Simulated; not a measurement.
# A GaN/AlN heterostructure: alignment and tunnelling, part 3 of 3

Aim: the band alignment of GaN/AlN and what a thin layer of the second crystal passes. The lead is GaN zinc blende(001) and the layer set into it AlN zinc blende(001), on a common net of side 3.217 Å (+0.0 % and +3.4 % against typed lattice constants near PBE's). Layer spacings come from each crystal relaxed along the normal on that net, and the joins take bond lengths estimated from both crystals. The first steps treat the bulk crystals alone. A measured valence offset exists (0.60 eV, GaN higher) and is compared at the end.

PBE DFT, plane waves, PAW files (the session's first sound run).

So far. Step 13 (Relaxing the interfaces): The largest force component on a free atom ends at 0.0046 eV/Å. Step 14 (T(E) with relaxed joins, stack GaN 16 / AlN 10, barrier …): At the listed wavevectors the lead's channels close after +0.06 eV and open again at +1.62 eV (grid energies). At +1.82 eV, 0.2 eV over the upper of these grid energies, the mean transmission is 0.013, and at -0.14 eV it is 0.13. In the worse lead the potential repeats within 0.4 meV, which the program lets pass.

### 15. Band offsets on the relaxed joins

This step: Band offsets by the line-up of averaged potentials, PBE DFT, plane waves, PAW files.

The spacings at the joins set the interface dipole, so the alignment is repeated on the relaxed stack.

align.yaml

```yaml
offset:
  left: { bulk: { run: GaN.run }, window: [6.229, 10.776], period: 2.2737 }
  right: { bulk: { run: AlN.run }, window: [21.158, 24.703], period: 2.1174 }
  interface: { run: relaxed.run, axis: 3 }
```

On the command line:

```bash
dft align-bands align.yaml -- --threads 4 --pin off
```

It took 0.08 s on 4 threads of Arm Neoverse V1, shared host.

Numbers from this step:

```yaml
valence_band_offset: -0.5036 eV
conduction_band_offset: 0.9221 eV
line_up_of_the_mean_potentials: 0.1566 eV
climb_of_the_potential_across_the_left_window: -1.96e-4 eV
climb_of_the_potential_across_the_right_window: -0.001750 eV
```

The valence offset is -0.50 eV. Inside the windows the averaged potential varies by 0.0024 eV at most, within the program's limit of 0.03 eV. By hand: the valence edge lies +4.103 eV from the mean potential in the first crystal and +3.443 eV in the second, and the means differ by +0.157 eV across the join, so the offset is (+3.443) − (+4.103) + (+0.157) = -0.504 eV.

### 16. A check of the settings

This step: PBE DFT, plane waves, PAW files; ballistic transmission by layer matching, the first crystal as both leads; changed: scf.occupations.method = "methfessel_paxton", scf.occupations.width = 0.3.

System of this step: GaN (16) / AlN (2). The cell holds 18 atoms: 8 Ga, 9 N and 1 Al. Its edges and angles: a = 3.217 Å, b = 3.217 Å, c = 20.435 Å, α = 85.5°, β = 85.5°, γ = 90.0°. Regions: 0: GaN, 16 atoms (8 Ga and 8 N); 1: AlN, 2 atoms (1 Al and 1 N). The structure's axis is c.

This run repeats an earlier one, its twin (the barrier run, GaN 16 / AlN 2), with two settings changed (scf.occupations.method, scf.occupations.width; files written aside). It is meant to test how much rests on the smearing. Where the input is shown as a difference, that is against the step before, not the twin.

input.yaml

```yaml
crystal:
  lattice:
    - [3.217, 0.0, 0.0]
    - [0.0, 3.217, 0.0]
    - [1.6085, 1.6085, 20.3078702485]
  atoms:
    - { symbol: Ga, position: [0.0, 0.0, 0.0] }
    - { symbol: "N", position: [0.4720096876, -0.0279903124, 0.0559806247] }
    - { symbol: Ga, position: [0.4440193753, 0.4440193753, 0.1119612494] }
    - { symbol: "N", position: [-0.0839709371, 0.4160290629, 0.1679418741] }
    - { symbol: Ga, position: [-0.1119612494, -0.1119612494, 0.2239224989] }
    - { symbol: "N", position: [0.3600484382, -0.1399515618, 0.2799031236] }
    - { symbol: Ga, position: [0.3320581259, 0.3320581259, 0.3358837483] }
    - { symbol: "N", position: [-0.1959321865, 0.3040678135, 0.391864373] }
    - { symbol: Ga, position: [-0.2239224989, -0.2239224989, 0.4478449977] }
    - { symbol: "N", position: [0.2480871888, -0.2519128112, 0.5038256224] }
    - { symbol: Ga, position: [0.2200968764, 0.2200968764, 0.5598062471] }
    - { symbol: "N", position: [-0.3078934359, 0.1921065641, 0.6157868719] }
    - { symbol: Ga, position: [-0.3358837483, -0.3358837483, 0.6717674966] }
    - { symbol: "N", position: [0.1361259394, -0.3638740606, 0.7277481213] }
    - { symbol: Ga, position: [0.108135627, 0.108135627, 0.783728746] }
    - { symbol: "N", position: [-0.4198546854, 0.0801453146, 0.8397093707] }
    - { symbol: Al, position: [-0.4466758072, -0.4466758072, 0.8933516144] }
    - { symbol: "N", position: [0.0272577678, -0.4727422322, 0.9454844645] }
kpoints:
  mp_grid: { grid: [8, 8, 1] }
scf:
  occupations: { method: methfessel_paxton, width: 0.3 }
  max_iter: 120
hamiltonian:
  xc: pbe
output:
  eigenvalues: true
  transmission:
    leads: [[7, 9]]
    kpoints: [[0.0, 0.0]]
    e_range: [-1.5, 3.5]
    de: 0.06
  write_potential: true
  write_density: true
  volumetric_format: npy
```

On the command line:

```bash
dft run input.yaml --threads 4 --pin off --max-ram 16384MiB --backend cpu --events-out ev --progress --plain --runs-dir out
```

Wall time 24 s (4 threads); peak memory 1 GiB; 95 s of CPU time.

Residual by cycle:

cycle, log10 residual and a bar from the least value:
```
        1       -2.4 ##############################
        2       -2.8 ############################
        3       -3.6 #######################
        4       -4.3 ###################
        5       -5.4 ############
        6       -6.1 ########
        7       -7.5
```

The run finished with changed settings (scf.occupations.method = "methfessel_paxton" and scf.occupations.width = 0.3); it serves as a test.

The two runs compared:

| quantity | this run | sound run | difference |
| --- | --- | --- | --- |
| free energy (eV) | -34267.42 | -34267.42 | 1.5e-6 |
| Fermi energy (eV) | 9.8836 | 8.9835 | 0.900 |

### 17. The same cell, other settings

This step: PBE DFT, plane waves, PAW files; ballistic transmission by layer matching, the first crystal as both leads; changed: accuracy = "low".

This run repeats an earlier one, its twin (the barrier run, GaN 16 / AlN 2), with one setting changed (accuracy; files written aside). It is meant to test how the run responds. Where the input is shown as a difference, that is against the step before, not the twin.

input.yaml: that of step 16 with these lines changed.

```diff
@@ -27,3 +27,3 @@
 scf:
-  occupations: { method: methfessel_paxton, width: 0.3 }
+  occupations: { method: fixed }
   max_iter: 120
@@ -41 +41,2 @@
   volumetric_format: npy
+accuracy: low
```

Wall time 23 s (4 threads); peak memory 1 GiB; 92 s of CPU time.

This number moved little. The energy agrees with the twin's within 2e-6 eV and the result to the printed digits, after as many cycles: the change makes no difference here.

### 18. What came out

```json
{"valence-band offset (barrier less lead)": "-0.723 eV", "conduction-band offset (barrier less lead)": "0.703 eV", "valence-band offset, relaxed joins": "-0.504 eV", "conduction-band offset, relaxed joins": "0.922 eV"}
```

**Reading.** On joins as laid the valence offset is -0.72 eV and the conduction offset +0.70 eV. The second crystal's gap straddles the lead's (type I), so it is a barrier for electrons and for holes. Relaxing the joins moves the cell's gap from 1.89 to 1.90 eV. The offsets join the lowest edges, whatever their valley, so carriers of one wavevector can meet a higher barrier. On relaxed joins the offsets are -0.50 and +0.92 eV, of the same type. Experiment puts the valence edge of GaN 0.60 ± 0.24 eV above that of AlN (photoemission on the polar wurtzite face, quoted from earlier work; Band offsets of non-polar A-plane GaN/AlN and AlN/GaN heterostructures measured by X-ray photoemission spectroscopy, 2014). This run gives +0.50 eV, within 0.1 eV of it. Strain and layer thickness needn't match the sample's. A semilocal functional narrows gaps, and that error enters the offsets. The transmission is the mean over the listed wavevectors alone, without spin-orbit coupling.

[Logs are printed without paths, hosts, clocks, repeated set-up lines and the standing remarks that a program may print on its own settings, such as how far it seeks lower states.]

[Hosts, paths, dates, database ids (printed as entryN), source tags and the programs' standing remarks are cut or masked in the printed files.]
